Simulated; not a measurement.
# Stack of 1T-NiS2 under Hf2CO2 MXene, upper layer turned by 180° in a perpendicular field

What dipole does a perpendicular field induce in the stack of 1T-NiS2 under Hf2CO2 MXene, upper layer turned by 180°, and does the gap follow? A positive field points along +c.

Program: an electronic-structure code. Level of theory: plane-wave DFT, PBE-D3(BJ), built-in PAW. Results are calculated unless marked as measured.

**1. The structure**

The cell holds 8 atoms: 2 S, 1 Ni, 2 O, 2 Hf and 1 C. Cell: a = 3.319 Å, b = 3.319 Å, c = 50.840 Å, α = 90.0°, β = 90.0°, γ = 120.0°. Regions: layer 1: 1T-NiS2, 3 atoms (2 S and 1 Ni); layer 2: Hf2CO2 MXene, 5 atoms (2 O, 2 Hf and 1 C). Vacuum lies along c.

**2. Relaxation**

The starting cell is a guess, so the in-plane lattice and the atoms are relaxed first, with the slab cut off from its images along the normal.

input.yaml

```yaml
crystal:
  lattice:
    - [3.3195, 0.0, 0.0]
    - [-1.65975, 2.8747713279, 0.0]
    - [0.0, 0.0, 50.8403595318]
  atoms:
    - { symbol: S, position: [0.6666666667, 0.3333333333, 0.4022394843] }
    - { symbol: Ni, position: [0.0, 0.0, 0.42227684] }
    - { symbol: S, position: [0.3333333333, 0.6666666667, 0.4423141958] }
    - { symbol: O, position: [0.0, 0.0, 0.5003389624] }
    - { symbol: Hf, position: [0.6666666667, 0.3333333333, 0.5235237242] }
    - { symbol: C, position: [0.3333333333, 0.6666666667, 0.5490497391] }
    - { symbol: Hf, position: [0.0, 0.0, 0.5745757539] }
    - { symbol: O, position: [0.6666666667, 0.3333333333, 0.5977605157] }
  periodic: [true, true, false]
kpoints:
  mp_grid: { grid: [12, 12, 1] }
hamiltonian:
  xc: pbe
  dispersion: d3bj
scf:
  occupations: { method: fermi_dirac, width: 0.05 }
  convergence: { dr2_threshold: 1.0e-09 }
relax:
  f_tol: 0.004
  max_steps: 90
  cell: {}
output:
  write_potential: true
  write_density: true
  volumetric_format: npy
```

Command:

```bash
$ dft run input.yaml --threads 2 --pin off --max-ram 3072MiB --backend cpu --events-out ev --progress --plain --runs-dir out
```

Numbers of over 12 decimals in the logs are rounded to 6 here.

Log:

```text
Warning: relax.cell: scf.convergence.dr2_threshold = 1e-9 eV is looser than the 2.01198166123e-10 eV advised for a relaxation that steers and ends on the stress (1e-10 eV for each atom of the cell: 8, times the square of relax.cell.stress_2d_tol = 0.05 N/m over 19.9 Å (the atoms' height at the walk's start and 5 Å past either face), 2.507e-2 GPa, over a crystal's default 0.05). What an SCF threshold leaves in a stress goes as its square root, and in the free energy as the threshold itself, and one threshold admits the most on a small cell: [figures from the program's tests cut] Set scf.convergence.dr2_threshold to 2.01198166123e-10 eV or tighter. [rest of the remark cut]
Engine: dft, x86_64-unknown-linux-gnu
Pseudopotentials: kind: paw
Pseudopotential: S, paw, valence charge 6, recommended cutoff 420 eV (normal), S.paw
Pseudopotential: Ni, paw, valence charge 18, recommended cutoff 420 eV (normal), Ni.paw
Pseudopotential: O, paw, valence charge 6, recommended cutoff 420 eV (normal), O.paw
Pseudopotential: Hf, paw, valence charge 26, recommended cutoff 420 eV (normal), Hf.paw
Pseudopotential: C, paw, valence charge 4, recommended cutoff 420 eV (normal), C.paw
Functional definition: PBE
  parameter kappa = 0.804
  parameter beta = 0.066725
  exchange = pbe_x(kappa = kappa, mu = beta*pi^2/3)
  correlation = pbe_c(beta = beta)
Crystal: 8 atoms, lattice volume = 485.160 Å³
Basis set: ecut = 420 eV, 9637 PW (Γ), exchange–correlation on 48×48×720 points (8 copies of the dense FFT grid, shifted against one another)
Bands: 59, of which v1, the nominal top of the filled ones, is band 49 counted from 1 (48 counted from 0)
Symmetry: 6 space group operations
Space group: P3m1 (ITA 156), of the structure as read, at distance tolerance 7.9e-5 Å
k-points: 19 of 144 (time reversal used)
Non-local potential: S, projectors of the file, l = 0: 2, l = 1: 2, l = 2: 2
Non-local potential: Ni, projectors of the file, l = 0: 3, l = 1: 2, l = 2: 3, l = 3: 1
Non-local potential: O, projectors of the file, l = 0: 2, l = 1: 2, l = 2: 1
Non-local potential: Hf, projectors of the file, l = 0: 3, l = 1: 2, l = 2: 2, l = 3: 3
Non-local potential: C, projectors of the file, l = 0: 2, l = 1: 2, l = 2: 1
PAW form: soft (Blöchl's): semilocal exchange-correlation on the pseudo side does not see the compensation charge
PAW one-centre angular grid: S, 110 points (default); XC on 64 Gauss nodes
PAW one-centre angular grid: Ni, 590 points (default); XC on 64 Gauss nodes
PAW one-centre angular grid: O, 110 points (default); XC on 64 Gauss nodes
PAW one-centre angular grid: Hf, 590 points (default); XC on 64 Gauss nodes
PAW one-centre angular grid: C, 110 points (default); XC on 64 Gauss nodes
Initial density: superposition of atomic densities (neutral atoms: chi_scale 0, normalization atom), corrected by the library's trained network
Initial wavefunctions: pseudopotential atomic-orbital guess
Functional: x = pbe(κ = 0.804, μ = 0.219515), c = pbe(β = 0.066725)
SCF iter   1: F=—  HF=-40480.017464 eV  |F-HF|=—  |Δ(HF+E_count)|=         —  Δρ=3.38e-3  dr2=4.26e-1  ethr=1.77e-3  ⟨swp⟩=14.8  Hψ=7437  notcnv=0  defer=18
preconditioner: auto → Resta (q_TF=auto, 2.090 Å⁻¹)  ε∞=2.1  [insulator: Δε(μ)=0.546 eV  Ē_g=14.804 eV  σ=0.050 eV  W_gap=0.99  n_scr=32 (ndim 8)  ℏωp=15.6 eV  f_vac=0.746  D(μ)=0.03/eV (n_scr^D=0)  ε∞_Penn≈2.1  vacuum switching on, ρ_ref=1.6e-2 e/Å³]
SCF iter   2: F=—  HF=-40480.561788 eV  |F-HF|=—  |Δ(HF+E_count)|=   5.44e-1  Δρ=1.14e-2  dr2=3.05e1  ethr=4.35e-4  ⟨swp⟩=4.9  Hψ=2442  notcnv=0  defer=49  recentre
preconditioner: auto → LDOS  [insulator: Δε(μ)=0.120 eV  Ē_g=11.610 eV  σ=0.050 eV  W_gap=0.53  n_scr=32 (ndim 8)  ℏωp=14.5 eV  f_vac=0.746  D(μ)=1.98/eV (n_scr^D=12)  ε∞_Penn≈2.6  β→1.0]
SCF iter   3: F=—  HF=-40480.010362 eV  |F-HF|=—  |Δ(HF+E_count)|=   5.51e-1  Δρ=2.53e-3  dr2=3.39e-1  ethr=4.35e-4  ⟨swp⟩=4.4  Hψ=2060  notcnv=0  defer=48
SCF iter   4: F=—  HF=-40479.994436 eV  |F-HF|=—  |Δ(HF+E_count)|=   1.59e-2  Δρ=1.99e-3  dr2=2.06e-1  ethr=3.46e-4  ⟨swp⟩=2.4  Hψ=1398  notcnv=0  defer=41
SCF iter   5: F=—  HF=-40479.981544 eV  |F-HF|=—  |Δ(HF+E_count)|=   1.29e-2  Δρ=7.74e-4  dr2=7.85e-3  ethr=2.10e-4  ⟨swp⟩=2.8  Hψ=1527  notcnv=0  defer=41
SCF iter   6: F=—  HF=-40479.984251 eV  |F-HF|=—  |Δ(HF+E_count)|=   2.71e-3  Δρ=6.51e-4  dr2=8.47e-2  ethr=8.01e-6  ⟨swp⟩=3.1  Hψ=2250  notcnv=0  defer=48
SCF iter   7: F=—  HF=-40479.981850 eV  |F-HF|=—  |Δ(HF+E_count)|=   2.40e-3  Δρ=2.31e-4  dr2=3.09e-4  ethr=8.01e-6  ⟨swp⟩=1.8  Hψ=1142  notcnv=0  defer=48
SCF iter   8: F=—  HF=-40479.982470 eV  |F-HF|=—  |Δ(HF+E_count)|=   6.20e-4  Δρ=3.00e-4  dr2=1.31e-2  ethr=3.16e-7  ⟨swp⟩=3.9  Hψ=2593  notcnv=0  defer=48
SCF iter   9: F=—  HF=-40479.982000 eV  |F-HF|=—  |Δ(HF+E_count)|=   4.70e-4  Δρ=9.78e-5  dr2=1.42e-3  ethr=3.16e-7  ⟨swp⟩=2.8  Hψ=2039  notcnv=0  defer=48
SCF iter  10: F=—  HF=-40479.981956 eV  |F-HF|=—  |Δ(HF+E_count)|=   4.42e-5  Δρ=2.73e-5  dr2=3.51e-5  ethr=3.16e-7  ⟨swp⟩=2.1  Hψ=1369  notcnv=0  defer=48
SCF iter  11: F=—  HF=-40479.981927 eV  |F-HF|=—  |Δ(HF+E_count)|=   2.91e-5  Δρ=1.27e-5  dr2=2.58e-5  ethr=3.58e-8  ⟨swp⟩=2.7  Hψ=1891  notcnv=0  defer=48
SCF iter  12: F=—  HF=-40479.981930 eV  |F-HF|=—  |Δ(HF+E_count)|=   3.26e-6  Δρ=7.05e-6  dr2=5.87e-7  ethr=2.64e-8  ⟨swp⟩=1.3  Hψ=1151  notcnv=0  defer=48
SCF iter  13: F=—  HF=-40479.981748 eV  |F-HF|=—  |Δ(HF+E_count)|=   1.82e-4  Δρ=8.30e-6  dr2=3.48e-7  ethr=5.99e-10  ⟨swp⟩=3.1  Hψ=2305  notcnv=0  defer=47
SCF iter  14: F=—  HF=-40479.981748 eV  |F-HF|=—  |Δ(HF+E_count)|=   2.93e-8  Δρ=4.53e-6  dr2=8.01e-8  ethr=3.55e-10  ⟨swp⟩=2.8  Hψ=2354  notcnv=0  defer=47
SCF iter  15: F=—  HF=-40479.981748 eV  |F-HF|=—  |Δ(HF+E_count)|=   2.38e-8  Δρ=3.03e-6  dr2=4.61e-8  ethr=8.18e-11  ⟨swp⟩=3.1  Hψ=2275  notcnv=0  defer=47
SCF iter  16: F=-40479.981748 eV  HF=-40479.981748 eV  |F-HF|=1.10e-8  |Δ(HF+E_count)|=   1.23e-8  Δρ=2.18e-7  dr2=2.70e-10  ethr=1.02e-12  ⟨swp⟩=12.6  Hψ=12689  notcnv=0
SCF 1 converged in 16 iterations: F = -40479.981748 eV  dr2 = 2.70e-10
  greatest PAW one-centre occupation: 1.000 electrons in one spin orbital (limit 2), on the Ni atom at site 1 (counted from 0), in its partial waves of l = 1
relax step   1: F+E_penalty+E_count = -40479.98174789 eV  Δ(F+E_penalty+E_count) = +0.000e0 eV  max|allowed force component| = 4.371e0 eV/Å  Δτ_max = 0.0000 Å  P = -5.250 N/m  Ω = 485.160 Å³  fix = [c, alpha, beta]  reactions: c -0.000 N/m  (16 SCF iters, accepted)
Crystal: 8 atoms, lattice volume = 474.321 Å³
[...]
relax step   6: F+E_penalty+E_count = -40481.32799779 eV  Δ(F+E_penalty+E_count) = -1.696e-3 eV  max|allowed force component| = 1.680e-2 eV/Å  Δτ_max = 0.0106 Å  P = -0.005 N/m  Ω = 472.272 Å³  energy of the carried Pulay correction = +5.873e-3 eV  fix = [c, alpha, beta]  reactions: c -0.000 N/m  (11 SCF iters, accepted)
relax step   7: F+E_penalty+E_count = -40481.32801547 eV  Δ(F+E_penalty+E_count) = -1.768e-5 eV  max|allowed force component| = 7.125e-3 eV/Å  Δτ_max = 0.0016 Å  P = -0.001 N/m  Ω = 472.270 Å³  energy of the carried Pulay correction = +5.874e-3 eV  fix = [c, alpha, beta]  reactions: c -0.000 N/m  (9 SCF iters, accepted)
relax step   8: F+E_penalty+E_count = -40481.32802306 eV  Δ(F+E_penalty+E_count) = -7.585e-6 eV  max|allowed force component| = 7.191e-4 eV/Å  Δτ_max = 0.0004 Å  P = -0.001 N/m  Ω = 472.261 Å³  energy of the carried Pulay correction = +5.878e-3 eV  fix = [c, alpha, beta]  reactions: c -0.000 N/m  (7 SCF iters, accepted)
relax step   9: F+E_penalty+E_count = -40481.32298697 eV  Δ(F+E_penalty+E_count) = +5.036e-3 eV  max|allowed force component| = 9.323e-4 eV/Å  Δτ_max = 0.0000 Å  P = -0.102 N/m  Ω = 472.261 Å³  fix = [c, alpha, beta]  reactions: c -0.000 N/m  stress off target by 1.02e-1 N/m on what of the cell is left free  SCF on the basis re-selected at this cell (its energy is not comparable with the rows above)  (8 SCF iters)
relax step  10: F+E_penalty+E_count = -40481.32309302 eV  Δ(F+E_penalty+E_count) = -1.060e-4 eV  max|allowed force component| = 7.378e-4 eV/Å  Δτ_max = 0.0005 Å  P = +0.002 N/m  Ω = 472.060 Å³  energy of the carried Pulay correction = +9.332e-5 eV  fix = [c, alpha, beta]  reactions: c +0.000 N/m  (8 SCF iters, accepted)
iter 1 solved again at ethr=3.33e-7 eV; its pass at ethr=3.10e-3 eV (dr2=3.26e-4 eV) is discarded
SCF iter   1: F=—  HF=-40481.323112 eV  |F-HF|=—  |Δ(HF+E_count)|=         —  Δρ=2.54e-6  dr2=1.89e-8  ethr=3.33e-7  ⟨swp⟩=6.3  Hψ=12909  notcnv=0
eigensolver tolerance schedule: the retry pair's looser diagonalisation over-reported the residual by 17297.81 of it (diagonalisation noise at an unbounded share of the residual, at the tolerance the schedule requests for it); recorded, not acted on — ethr = c·dr2/N_el stays at c = 1.0e-1
preconditioner: auto → LDOS  [insulator: Δε(μ)=0.283 eV  Ē_g=14.934 eV  σ=0.050 eV  W_gap=0.87  n_scr=32 (ndim 8)  ℏωp=15.8 eV  f_vac=0.747  D(μ)=0.13/eV (n_scr^D=2)  ε∞_Penn≈2.1  β→1.0]
SCF iter   2: F=—  HF=-40481.323009 eV  |F-HF|=—  |Δ(HF+E_count)|=   1.02e-4  Δρ=3.45e-6  dr2=7.94e-8  ethr=1.92e-11  ⟨swp⟩=7.5  Hψ=5888  notcnv=0
SCF iter   3: F=—  HF=-40481.323009 eV  |F-HF|=—  |Δ(HF+E_count)|=   6.34e-9  Δρ=1.64e-6  dr2=1.03e-8  ethr=1.92e-11  ⟨swp⟩=3.2  Hψ=2381  notcnv=0
SCF iter   4: F=—  HF=-40481.323009 eV  |F-HF|=—  |Δ(HF+E_count)|=   1.70e-9  Δρ=1.07e-6  dr2=4.89e-9  ethr=1.06e-11  ⟨swp⟩=2.9  Hψ=2227  notcnv=0
SCF iter   5: F=—  HF=-40481.323009 eV  |F-HF|=—  |Δ(HF+E_count)|=  5.82e-10  Δρ=7.65e-7  dr2=2.23e-9  ethr=4.99e-12  ⟨swp⟩=2.6  Hψ=1627  notcnv=0
SCF iter   6: F=-40481.323009 eV  HF=-40481.323009 eV  |F-HF|=3.35e-10  |Δ(HF+E_count)|=  6.26e-10  Δρ=3.69e-7  dr2=7.90e-10  ethr=1.02e-12  ⟨swp⟩=18.0  Hψ=12102  notcnv=0
SCF 11 converged in 6 iterations: F = -40481.323009 eV  dr2 = 7.90e-10
relax step  11: F+E_penalty+E_count = -40481.32300940 eV  Δ(F+E_penalty+E_count) = +8.362e-5 eV  max|allowed force component| = 7.379e-4 eV/Å  Δτ_max = 0.0000 Å  P = +0.000 N/m  Ω = 472.060 Å³  fix = [c, alpha, beta]  reactions: c +0.000 N/m  stress off target by 4.78e-4 N/m on what of the cell is left free  SCF on the basis re-selected at this cell (its energy is not comparable with the rows above)  (6 SCF iters)
basis re-selected at this cell: Δ(F+E_penalty+E_count) = +8.362e-5 eV, ΔP = -0.001 N/m vs the last step (what re-selecting the basis moved, of the pressure what is left beyond the Pulay correction that the steps carried, after the strain that the cell walked since its last selection, with what the two solves' SCF thresholds leave and, on support functions, any second-order correction that the steps lacked; it is no m [...]
WARN: The output density's exchange-correlation potential varies sharply where the density is thin. Do not read a vacuum level from v_tot or v_xc, or from such a field of the output density. On a cell that repeats whose density bears no net charge and no dipole along the vacuum's axis use v_es (v_loc + v_h of the components); under efield.dipole_correction with no amplitude use v_es + v_field, which holds any externa [...]
SCF converged after 6 iterations
Free energy (F): -40481.323009 eV
Harris-Foulkes:  -40481.323009 eV  (|F-HF|=3.35e-10)
Internal energy: -40481.321420 eV  (E = F + TS)
E sigma→0 (E₀):  -40481.322215 eV
Entropy (-TS):   -0.001589 eV (-0.199 meV/atom)
Fermi energy:    -5.325753 eV
--- Per-component energies (eV) ---
  E_band       = -2338.911004
  E_kinetic    = 1777.089904
  E_local      = -861532.749028  (includes V_loc(G=0)·N_el)
  E_nonlocal   = -1676.957717
  E_hartree    = 428957.536267
  E_xc         = -1075.417159
  E_vxc        = -1065.468935  (∫ρ·V_xc dr)
  E_paw        = -17095.083897  (= ΣΔE_a)
  E_vpaw       = 2244.106825  (= ΣTr[D̂ρ^β])
  E_aug_tail   = 0.005485  (compensation charges beyond the density's cutoff)
  E_ewald      = 410166.199884
  E_disp       = -1.945159  (pairwise vdW)
  E_smearing   = -0.001589  (= −TS)
  E_closure    = 0.000000  (closes the sum)
  Σ components = -40481.323009   (vs F -40481.323009, Δ=0.00e0)
--- Forces (eV/Å), atoms counted from 1 ---
  atom   1  S      0.00000000     0.00000000    -0.00073917
  atom   2  Ni     0.00000000     0.00000000    -0.00001948
  atom   3  S     -0.00000000    -0.00000000     0.00063811
  atom   4  O      0.00000000     0.00000000    -0.00037638
  atom   5  Hf     0.00000000     0.00000000     0.00031179
  atom   6  C     -0.00000000    -0.00000000    -0.00008054
  atom   7  Hf    -0.00000000    -0.00000000    -0.00000583
  atom   8  O     -0.00000000    -0.00000000     0.00026121
  max |Σ_I F_I| component: 1.03e-5 eV/Å
--- 2D stress c σ (N/m, compression-positive) ---
        0.000478       0.000000       0.000000
        0.000000       0.000478       0.000000
        0.000000       0.000000       0.000000
  P = ½ c Tr σ = 0.0005 N/m
--- Band table (eV; the first three rows and the last of 19) ---
  k-point 0: bands = [... 45 lower, -5.5238, -5.5238, -5.4389, -5.4389, -3.6512, -3.6512, -3.1999, -3.1999, ... 6 higher]
  k-point 1: bands = [... 45 lower, -6.0023, -5.8130, -5.7023, -5.6023, -4.0481, -3.7196, -3.2524, -2.8796, ... 6 higher]
  k-point 2: bands = [... 45 lower, -6.3503, -6.1538, -6.0322, -5.8789, -4.7905, -3.8403, -3.6188, -2.2992, ... 6 higher]
  k-point 18: bands = [... 45 lower, -7.8504, -7.8218, -7.1073, -7.1052, -4.8628, -4.8494, -2.8625, -1.9206, ... 6 higher]
  the weakly bound empty levels are not read free of the cell's end (no_gap_told)
--- Relaxed structure (9 steps of the walk, 9 accepted, 2 SCFs on fresh bases) ---
  F+E_penalty+E_count = -40481.32300940 eV   max|allowed force component| = 7.379e-4 eV/Å   (the final SCF, on the basis selected at the relaxed cell)
  cell:  # Å, volume = 472.0601 Å³
    - [3.274379, -3.3395928154524414e-18, 0]
    - [-1.637190, 2.835696, 0]
    - [0, 0, 50.8403595318]
  atoms:
    - { symbol: S, position: [0.666667, 0.333333, 0.400092] }
    - { symbol: Ni, position: [1.8942276453721704e-17, -9.251858538489224e-17, 0.423684] }
    - { symbol: S, position: [0.333333, 0.666667, 0.447161] }
    - { symbol: O, position: [2.0379467590574256e-17, -9.251858538489054e-17, 0.503014] }
    - { symbol: Hf, position: [0.666667, 0.333333, 0.521165] }
    - { symbol: C, position: [0.333333, 0.666667, 0.548205] }
    - { symbol: Hf, position: [1.8072865138962685e-17, -9.25185853848903e-17, 0.575216] }
    - { symbol: O, position: [0.666667, 0.333333, 0.593543] }
```

Run time: 13 min. Hardware: 2 threads of Intel Xeon at 2.50GHz (Skylake/Cascade Lake), shared host; peak memory 1 GiB; 24 min of CPU time.

This run has no spin polarisation, although Ni can carry a moment.

Relaxation path:

| step | energy less that of the first step (eV) | largest force component (eV/Å) | volume (Å³) |
| --- | --- | --- | --- |
| 1 | 0.0000 | 4.3708 | 485.16 |
| 2 | -0.9535 | 3.5041 | 474.32 |
| 3 | -1.3099 | 0.3103 | 480.14 |
| 4 | -1.3116 | 0.2957 | 479.98 |
| 5 | -1.3446 | 0.1483 | 473.16 |
| 6 | -1.3463 | 0.0168 | 472.27 |
| 7 | -1.3463 | 0.0071 | 472.27 |
| 8 | -1.3463 | 0.0007 | 472.26 |
| 9* | -1.3412 | 0.0009 | 472.26 |
| 10 | -1.3413 | 0.0007 | 472.06 |
| 11* | -1.3413 | 0.0007 | 472.06 |

Relaxation steps marked * repeat the geometry before them on a plane-wave basis chosen anew for their cell, so energy and pressure can jump there.

Forces are held to the 6 operations that the run works with; a distortion that breaks them can't arise in this run.

```
cell as run  before  after  change
      a (Å)   3.319  3.274  -1.4 %
      b (Å)   3.319  3.274  -1.4 %
```

The atoms that moved most (Å, along periodic axes as changes of fractional coordinates times the final cell, across vacuum about the mean position):

| atom | dx | dy | dz | length |
| --- | --- | --- | --- | --- |
| S3 | 0.000 | 0.000 | 0.246 | 0.246 |
| O8 | 0.000 | 0.000 | -0.214 | 0.214 |
| O4 | 0.000 | 0.000 | 0.136 | 0.136 |
| Hf5 | 0.000 | 0.000 | -0.120 | 0.120 |
| S1 | 0.000 | 0.000 | -0.109 | 0.109 |
| Ni2 | 0.000 | 0.000 | 0.072 | 0.072 |
| C6 | 0.000 | 0.000 | -0.043 | 0.043 |
| Hf7 | 0.000 | 0.000 | 0.033 | 0.033 |

Numbers from this step:

```yaml
energy_at_zero_smearing: -40481.3222 eV
```

The lattice constant a goes from 3.319 to 3.274 Å.

[end of part 1 of 2]

[Logs are printed without paths, hosts, clocks, repeated set-up lines and the standing remarks that a program may print on its own settings, such as how far it seeks lower states.]

[Hosts, paths, dates, database ids (printed as entryN), source tags and the programs' standing remarks are cut or masked in the printed files.]

[Maps of the electrostatic potential energy from the program leave out the sawtooth potential of an applied field or a dipole correction, so their vacuum need not be flat; planar profiles and work functions include it.]
